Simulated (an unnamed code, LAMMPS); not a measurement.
# Zn2+ FSI- in dimethyl sulfoxide and dimethyl carbonate and a fluorinated ether (TTE) at 330 K (89 atoms) in motion, part 2 of 3

Aim: follow Zn2+ FSI- in dimethyl sulfoxide and dimethyl carbonate and a fluorinated ether (TTE) at 330 K (89 atoms) for a short time with forces from DFT, then look at structure and electrons in the last frame.

unnamed code; Kohn-Sham DFT, PBE+D4, PAW (set soft_2), plane waves.

The cell: 20 F, 18 C, 17 O, 26 H, 5 S, 2 N and 1 Zn. The network of contacts between molecules at the start is that of the classical potential that made the cell. The density was typed from a rule of thumb and may lie off the real one at this temperature. The Brillouin zone is sampled at Γ only, in a cell whose shortest periodic width is 11 Å.

So far. Step 3 (Single point at the start): Neighbours are counted within 1.34 Å (H-C), 1.62 Å (F-C), 1.98 Å (F-S), 2.38 Å (F-Zn), 1.85 Å (C-C), 1.73 Å (C-O), 2.17 Å (C-S), 1.93 Å (O-S), 2.38 Å (O-Zn), 1.98 Å (S-N).

### 4. Dynamics at 330 K

A Langevin thermostat couples each atom to a heat bath, at the price of damped dynamics. The time step is 0.5 fs, short enough for the stretching of bonds to hydrogen.

The input, input.yaml:

```yaml
crystal:
  lattice:
    - [10.66172, 0.0, 0.0]
    - [0.0, 10.66172, 0.0]
    - [0.0, 0.0, 10.66172]
  atoms:
    [... the 89 atom lines of step 3 ...]
kpoints:
  mp_grid: { grid: [1, 1, 1] }
hamiltonian:
  xc: pbe
  dispersion: d4
scf:
  occupations: { method: fixed }
output:
  forces: true
  stress: true
md:
  timestep: 0.5
  n_steps: 460
  ensemble: nvt_langevin
  temperature: 330
  initial_velocities: maxwell_boltzmann
  seed: 4565
```

The run is started by

```console
> dft run input.yaml --threads 4 --pin off --max-ram 8192MiB --backend cpu --events-out ev --progress --plain --runs-dir out
```

Numbers of over 12 decimals in the logs are rounded to 6 here.

What it wrote:

```text
Warning: md: disabling space-group detection — thermal motion breaks the input geometry's symmetry, so no spatial operation reduces the k-mesh or symmetrises the density; time reversal is kept, so that k and −k are solved as one point where they differ and the mesh holds both, and exact exchange and, on two spinor components, a DFT+U term hold to it where the run has them: [...]
Warning: output.stress: scf.convergence.dr2_threshold = 8.9e-8 eV (the default of an md: trajectory) is looser than the 8.9e-9 eV advised for a printed stress (1e-10 eV for each atom of the cell: 89). What an SCF threshold leaves in a stress goes as its square root, and in the free energy as the threshold itself, and one threshold admits the most on a small cell: [...]
[...]
Crystal: 89 atoms, lattice volume = 1211.942 Å³
Basis set: ecut = 420 eV, 23703 PW (Γ), exchange–correlation on 144×144×144 points (8 copies of the dense FFT grid, shifted against one another)
Bands: 285, of which v1, the nominal top of the filled ones, is band 196 counted from 1 (195 counted from 0)
Symmetry: 1 space group operations
k-points: 1
[...]
SCF iter   1: F=—  HF=-39318.687445 eV  |F-HF|=—  |Δ(HF+E_count)|=         —  Δρ=6.92e-3  dr2=1.09e0  ethr=1.77e-3  ⟨swp⟩=5.0  Hψ=965  notcnv=0  defer=86
[...]
SCF iter  11: F=-39318.275071 eV  HF=-39318.275071 eV  |F-HF|=1.12e-8  |Δ(HF+E_count)|=   4.29e-8  Δρ=1.57e-6  dr2=3.52e-8  ethr=2.27e-11  ⟨swp⟩=5.0  Hψ=812  notcnv=0
SCF 1 converged in 11 iterations: F = -39318.275071 eV  dr2 = 3.52e-8
[...]
md step     0: t =     0.00 fs  T =   326.3 K  F+E_penalty+E_count = -39318.27507147 eV  E_kin = 3.753710 eV  P_inst = 2.2510 GPa  (11 SCF iters)
[... from here on, the SCF cycles and remarks between the steps are left out ...]
md step     1: t =     0.50 fs  T =   324.7 K  F+E_penalty+E_count = -39318.29403874 eV  E_kin = 3.735465 eV  P_inst = 2.3420 GPa  (7 SCF iters, 3 dispersion substeps)
md step     2: t =     1.00 fs  T =   327.9 K  F+E_penalty+E_count = -39318.33790021 eV  E_kin = 3.772143 eV  P_inst = 2.4488 GPa  (7 SCF iters, 3 dispersion substeps)
md step     3: t =     1.50 fs  T =   332.1 K  F+E_penalty+E_count = -39318.38686731 eV  E_kin = 3.820524 eV  P_inst = 2.5653 GPa  (7 SCF iters, 3 dispersion substeps)
md step     4: t =     2.00 fs  T =   332.2 K  F+E_penalty+E_count = -39318.42331576 eV  E_kin = 3.822042 eV  P_inst = 2.6841 GPa  (7 SCF iters, 3 dispersion substeps)
md step     5: t =     2.50 fs  T =   333.2 K  F+E_penalty+E_count = -39318.45293004 eV  E_kin = 3.832848 eV  P_inst = 2.7999 GPa  (5 SCF iters, 3 dispersion substeps)
md step     6: t =     3.00 fs  T =   339.1 K  F+E_penalty+E_count = -39318.49137585 eV  E_kin = 3.901183 eV  P_inst = 2.9149 GPa  (5 SCF iters, 3 dispersion substeps)
md step     7: t =     3.50 fs  T =   338.4 K  F+E_penalty+E_count = -39318.55476347 eV  E_kin = 3.892893 eV  P_inst = 3.0080 GPa  (5 SCF iters, 3 dispersion substeps)
md step     8: t =     4.00 fs  T =   357.3 K  F+E_penalty+E_count = -39318.65863628 eV  E_kin = 4.110675 eV  P_inst = 3.0980 GPa  (5 SCF iters, 3 dispersion substeps)
md step     9: t =     4.50 fs  T =   369.4 K  F+E_penalty+E_count = -39318.79953809 eV  E_kin = 4.249529 eV  P_inst = 3.1612 GPa  (5 SCF iters, 3 dispersion substeps)
md step    10: t =     5.00 fs  T =   380.7 K  F+E_penalty+E_count = -39318.94845311 eV  E_kin = 4.379698 eV  P_inst = 3.2043 GPa  (7 SCF iters, 3 dispersion substeps)
md step    11: t =     5.50 fs  T =   390.0 K  F+E_penalty+E_count = -39319.06735251 eV  E_kin = 4.486870 eV  P_inst = 3.2305 GPa  (5 SCF iters, 3 dispersion substeps)
md step    12: t =     6.00 fs  T =   392.7 K  F+E_penalty+E_count = -39319.13281230 eV  E_kin = 4.518244 eV  P_inst = 3.2413 GPa  (5 SCF iters, 3 dispersion substeps)
md step    13: t =     6.50 fs  T =   388.1 K  F+E_penalty+E_count = -39319.14555660 eV  E_kin = 4.465002 eV  P_inst = 3.2449 GPa  (5 SCF iters, 3 dispersion substeps)
md step    14: t =     7.00 fs  T =   391.0 K  F+E_penalty+E_count = -39319.12227738 eV  E_kin = 4.498588 eV  P_inst = 3.2626 GPa  (5 SCF iters, 3 dispersion substeps)
md step    15: t =     7.50 fs  T =   379.5 K  F+E_penalty+E_count = -39319.08577689 eV  E_kin = 4.365925 eV  P_inst = 3.2697 GPa  (5 SCF iters, 3 dispersion substeps)
md step    16: t =     8.00 fs  T =   383.4 K  F+E_penalty+E_count = -39319.06148687 eV  E_kin = 4.411117 eV  P_inst = 3.2894 GPa  (5 SCF iters, 3 dispersion substeps)
md step    17: t =     8.50 fs  T =   378.4 K  F+E_penalty+E_count = -39319.06861278 eV  E_kin = 4.353049 eV  P_inst = 3.2925 GPa  (5 SCF iters, 3 dispersion substeps)
md step    18: t =     9.00 fs  T =   381.9 K  F+E_penalty+E_count = -39319.11202896 eV  E_kin = 4.393428 eV  P_inst = 3.2984 GPa  (5 SCF iters, 3 dispersion substeps)
md step    19: t =     9.50 fs  T =   389.4 K  F+E_penalty+E_count = -39319.18371963 eV  E_kin = 4.479247 eV  P_inst = 3.3141 GPa  (5 SCF iters, 3 dispersion substeps)
md step    20: t =    10.00 fs  T =   407.2 K  F+E_penalty+E_count = -39319.27093629 eV  E_kin = 4.684685 eV  P_inst = 3.3414 GPa  (8 SCF iters, 3 dispersion substeps)
md step    21: t =    10.50 fs  T =   414.1 K  F+E_penalty+E_count = -39319.35410836 eV  E_kin = 4.763511 eV  P_inst = 3.3540 GPa  (5 SCF iters, 3 dispersion substeps)
md step    22: t =    11.00 fs  T =   428.3 K  F+E_penalty+E_count = -39319.41798963 eV  E_kin = 4.926775 eV  P_inst = 3.3760 GPa  (5 SCF iters, 3 dispersion substeps)
md step    23: t =    11.50 fs  T =   439.3 K  F+E_penalty+E_count = -39319.46160055 eV  E_kin = 5.053691 eV  P_inst = 3.3966 GPa  (5 SCF iters, 3 dispersion substeps)
md step    24: t =    12.00 fs  T =   439.4 K  F+E_penalty+E_count = -39319.49027566 eV  E_kin = 5.054711 eV  P_inst = 3.4030 GPa  (5 SCF iters, 3 dispersion substeps)
[...]
md step   453: t =   226.50 fs  T =   314.7 K  F+E_penalty+E_count = -39321.27712158 eV  E_kin = 3.620803 eV  P_inst = 0.7093 GPa  (5 SCF iters, 3 dispersion substeps)
md step   454: t =   227.00 fs  T =   322.0 K  F+E_penalty+E_count = -39321.31016810 eV  E_kin = 3.704581 eV  P_inst = 0.6912 GPa  (5 SCF iters, 3 dispersion substeps)
md step   455: t =   227.50 fs  T =   327.4 K  F+E_penalty+E_count = -39321.34616544 eV  E_kin = 3.766166 eV  P_inst = 0.6653 GPa  (5 SCF iters, 3 dispersion substeps)
md step   456: t =   228.00 fs  T =   329.1 K  F+E_penalty+E_count = -39321.36726875 eV  E_kin = 3.786385 eV  P_inst = 0.6300 GPa  (5 SCF iters, 3 dispersion substeps)
md step   457: t =   228.50 fs  T =   330.0 K  F+E_penalty+E_count = -39321.36365350 eV  E_kin = 3.796711 eV  P_inst = 0.5905 GPa  (5 SCF iters, 3 dispersion substeps)
md step   458: t =   229.00 fs  T =   326.3 K  F+E_penalty+E_count = -39321.33550382 eV  E_kin = 3.753318 eV  P_inst = 0.5479 GPa  (5 SCF iters, 3 dispersion substeps)
md step   459: t =   229.50 fs  T =   318.1 K  F+E_penalty+E_count = -39321.29245355 eV  E_kin = 3.659192 eV  P_inst = 0.4946 GPa  (5 SCF iters, 3 dispersion substeps)
md step   460: t =   230.00 fs  T =   315.4 K  F+E_penalty+E_count = -39321.24469851 eV  E_kin = 3.628650 eV  P_inst = 0.4348 GPa  (8 SCF iters, 3 dispersion substeps)
SCF converged after 8 iterations
Free energy (F): -39321.244699 eV
[...]
Internal energy: -39321.244699 eV  (E = F + TS)
E sigma→0 (E₀):  -39321.244699 eV
Fermi energy:    0.569627 eV
[...]
--- Forces (eV/Å), atoms counted from 1 ---
  atom   1  F      1.88252055     0.17026435    -0.78603243
  atom   2  C     -0.77314832    -1.22721734     0.40075426
  atom   3  F     -0.83367077    -0.17613393    -0.36784128
  atom   4  C      0.01469604     1.10969198    -1.05393544
  atom   5  F     -0.03647113    -0.32176976     0.08319504
  atom   6  F     -0.10495526     0.83948811     0.91546379
  atom   7  O     -0.46596625    -0.53882363     0.65516713
  atom   8  C     -0.96898097     0.70969079     0.42188904
  atom   9  C      0.93218817    -0.98575447     0.52903524
  atom  10  F     -0.49670145     0.16095560    -0.28826177
  atom  11  F     -0.41381152     0.06296485    -0.47654461
  atom  12  C      1.66415560     2.76839491    -0.53428857
  atom  13  F      0.54972496    -0.55563106    -0.08392405
  atom  14  F     -2.28447163    -0.33225707    -0.22813297
[...]
atom  88  F      0.31772952    -0.01323848    -0.47659673
  atom  89  Zn    -0.79699449    -0.40730459     0.03064849
  max |Σ_I F_I| component: 1.98e-4 eV/Å
--- Stress (GPa, compression-positive) ---
        0.345213      -0.110001       0.091120
       -0.110000       0.306189       0.396495
        0.091120       0.396495      -0.306420
  P = ⅓ Tr σ = 0.1150 GPa (1.150 kbar)
--- MD trajectory: 460 steps, t = 0.0 → 230.0 fs ---
  final state: T = 315.4 K   F+E_penalty+E_count = -39321.24469851 eV   E_kin = 3.628650 eV
```

It took 39 min on 4 threads of Arm Neoverse V2, shared host; peak memory 1.4 GiB.

The program notes that the SCF threshold is loose for the stress and it switched symmetry off.

Rows from the run:

```
time (fs)  T (K)  potential (meV/atom)
      0.0    326                   0.0
     15.5    453                 -19.2
     30.5    480                 -20.5
     46.0    473                 -22.8
     61.5    415                 -19.9
     76.5    406                 -18.7
     92.0    400                 -22.5
    107.5    424                 -30.1
    122.5    380                 -28.0
    138.0    370                 -29.4
    153.5    369                 -31.1
    168.5    345                 -34.6
    184.0    325                 -34.7
    199.5    363                 -33.6
    214.5    346                 -34.6
    230.0    315                 -33.4
```

Mean square displacement from the first frame to the last: F 0.52 Å², C 0.37 Å², O 0.32 Å², H 0.93 Å², S 0.10 Å², N 0.27 Å², Zn 0.025 Å².

The mean square displacement by time lag:

```
time lag (fs)   C (Å²)   F (Å²)  H (Å²)   N (Å²)   O (Å²)   S (Å²)  Zn (Å²)
          0.5   2.2e-5   1.5e-5  2.1e-4   2.5e-5   1.7e-5   8.1e-6   7.7e-6
          5.0  0.00198  0.00146  0.0165  0.00240  0.00162   7.6e-4   7.5e-4
         10.0  0.00649  0.00551  0.0409  0.00882  0.00589  0.00265  0.00286
         14.5   0.0109   0.0109  0.0612   0.0168   0.0112  0.00478  0.00575
         19.5   0.0153   0.0183  0.0720   0.0266   0.0179  0.00719  0.00991
         24.0   0.0192   0.0259  0.0851   0.0356   0.0248  0.00937   0.0145
         29.0   0.0244   0.0351   0.114   0.0450   0.0333   0.0119   0.0205
         33.5   0.0299   0.0438   0.143   0.0524   0.0413   0.0141   0.0265
         38.5   0.0368   0.0537   0.176   0.0591   0.0504   0.0166   0.0336
         43.0   0.0431   0.0626   0.196   0.0637   0.0584   0.0188   0.0400
         48.0   0.0504   0.0727   0.222   0.0675   0.0671   0.0215   0.0472
         52.5   0.0572   0.0820   0.247   0.0707   0.0749   0.0240   0.0536
         57.5   0.0654   0.0924   0.275   0.0747   0.0833   0.0268   0.0605
         62.5   0.0741    0.103   0.298   0.0796   0.0917   0.0295   0.0667
         67.0   0.0820    0.112   0.314   0.0852   0.0991   0.0319   0.0717
         72.0   0.0909    0.123   0.335   0.0923    0.107   0.0346   0.0768
         76.5   0.0990    0.132   0.353   0.0990    0.114   0.0373   0.0809
         81.5    0.108    0.142   0.373    0.106    0.122   0.0404   0.0845
         86.0    0.115    0.151   0.383    0.110    0.128   0.0432   0.0867
         91.0    0.123    0.161   0.392    0.113    0.136   0.0463   0.0884
         95.5    0.131    0.170   0.401    0.114    0.142   0.0492   0.0894
        100.5    0.140    0.181   0.415    0.115    0.149   0.0525   0.0902
        105.0    0.149    0.190   0.429    0.114    0.156   0.0554   0.0901
        110.0    0.159    0.201   0.439    0.114    0.163   0.0583   0.0892
        115.0    0.168    0.211   0.450    0.114    0.170   0.0610   0.0875
```

The drift taken off is the plain mean over atoms, not the centre of mass, so with hydrogen in the cell the heavy atoms' values at short lags are too large.

Over the second half of 230 fs the temperature averages 359 K with swings of 31 K r.m.s. From first frame to last H has the largest mean square displacement, 0.93 Å² at the end; the farthest move is 2.23 Å. The run spans 0.23 ps, too short for its means to be equilibrium values.

### 5. Distances and neighbours late in the run

The g(r) is a mean over the second half; what follows it is taken at the last frame.

Bonds before and after, by the cutoffs listed below:

```
pair  bonds before  bonds after  mean before (Å)  mean after (Å)  spread before (Å)  spread after (Å)
 H-C            26           26            1.103           1.099              0.030             0.029
 F-C            16           16            1.370           1.362              0.029             0.028
 F-S             4            4            1.607           1.594              0.010             0.016
 C-C             6            6            1.519           1.579              0.033             0.055
 C-O            14           14            1.385           1.389              0.079             0.083
 C-S             2            2            1.785           1.774              0.001             0.065
 O-S             9            9            1.452           1.451              0.024             0.030
O-Zn             5            5            1.915           2.059              0.042             0.070
 S-N             4            4            1.576           1.568              0.011             0.046
```

Density 1.57 g/cm³, 13.62 Å³ an atom.

Mean of 14 frames. Pair distribution functions g(r), in bins of 0.2 Å:

```
r (Å)  total   H-H   H-F    H-C   H-O   H-S   H-N
 1.00   1.32  0.00  0.00  11.15  0.00  0.00  0.00
 1.20   1.54  0.00  0.00  10.95  0.00  0.00  0.00
 1.40   2.15  0.00  0.00   0.00  0.00  0.00  0.00
 1.60   0.83  0.81  0.00   0.00  0.00  0.00  0.00
 1.80   0.73  7.57  0.02   0.00  0.00  0.00  0.00
 2.00   0.68  0.56  1.75   0.14  2.61  0.00  0.00
 2.20   0.98  0.09  0.43   1.44  1.90  0.64  0.00
 2.40   1.29  0.30  0.83   0.47  0.75  2.53  0.00
 2.60   0.86  0.44  1.32   0.78  0.78  0.69  0.00
 2.80   0.85  0.58  1.46   0.89  1.05  0.03  0.08
 3.00   0.79  0.60  1.19   0.94  0.92  0.41  0.58
 3.20   0.88  0.81  0.94   0.81  1.01  0.79  0.72
 3.40   0.87  0.62  0.93   0.61  1.02  1.28  0.23
 3.60   0.85  0.55  0.83   0.87  1.00  1.60  1.22
 3.80   0.91  0.58  1.10   1.04  1.10  1.19  0.59
 4.00   0.95  0.68  1.02   0.95  1.11  0.74  0.92
 4.20   1.03  0.90  1.30   0.82  1.32  1.15  1.06
 4.40   0.96  0.89  0.98   0.76  0.89  1.19  1.06
 4.60   1.02  0.95  1.01   0.85  0.95  0.86  1.48
 4.80   1.00  0.96  1.00   1.04  0.96  0.91  1.18
 5.00   1.10  1.18  1.10   1.14  0.80  1.06  1.59
 5.20   1.13  1.07  1.10   1.11  0.90  0.92  1.43
```

Bonds by pair of elements; cutoffs follow the first minimum of g(r), held within bounds set by covalent radii, and pairs that aren't listed don't count as bonded:

```
pair A-B  cutoff (Å)  bonds  mean length (Å)  spread (Å)  shortest (Å)  B about A  A about B
     H-C        1.34     26             1.10       0.029          1.03          1       1.44
     F-C        1.62     16             1.36       0.028          1.31        0.8      0.889
     F-S        1.98      4             1.59       0.016          1.58        0.2        0.8
     C-C        1.85      6             1.58       0.055          1.48      0.667      0.667
     C-O        1.73     14             1.39       0.083          1.25      0.778      0.824
     C-S        2.21      2             1.77       0.065          1.71      0.111        0.4
     O-S        1.93      9             1.45        0.03          1.41      0.529        1.8
    O-Zn         2.5      5             2.06        0.07          2.00      0.294          5
     S-N        2.02      4             1.57       0.046           1.5        0.8          2
```

How many atoms have how many bonded neighbours:

```
element  mean   1   2  3   4  5
      C  3.89   0   0  2  16  0
      F     1  20   0  0   0  0
      H     1  26   0  0   0  0
      N     2   0   2  0   0  0
      O  1.65   6  11  0   0  0
      S   3.8   0   0  1   4  0
     Zn     5   0   0  0   0  1
```

Bond angles (no mean is given where the spread exceeds 20°):

```
 angle  count  mean (°)  spread (°)
 C-C-F     20       109         3.7
 H-C-H     20       111         4.9
 H-C-O     16       108         4.2
O-Zn-O     10         -           -
 F-C-H      8       110         2.5
```

Bond length by coordination (bonds to H left out):

```
element  coordination  atoms  mean bond length (Å)
      C             3      2                  1.32
      C             4     16                  1.47
      O             1      6                  1.41
      O             2     11                  1.56
      S             3      1                  1.68
      S             4      4                  1.51
```

Rings of the network by King's shortest-path rule, up to 12 atoms, one path for each pair of neighbours; H, halogens, alkali and alkaline-earth atoms are left out, and the last column divides by all other atoms, bonded or not:

```
ring size (atoms)  rings  per network atom
                6      2             0.047
```

By these cutoffs 89 % of C atoms have 4, all F atoms have 1, all H atoms have 1 and all N atoms have 2 bonded neighbours. The C-C-F angle averages 109° with a spread of 4°. All rings counted have 6 atoms.

[end of part 2 of 3]

[Logs are printed without paths, hosts, clocks, repeated set-up lines and the standing remarks that a program may print on its own settings, such as how far it seeks lower states.]

[Hosts, paths, dates, database ids (printed as entryN), source tags and the programs' standing remarks are cut or masked in the printed files.]
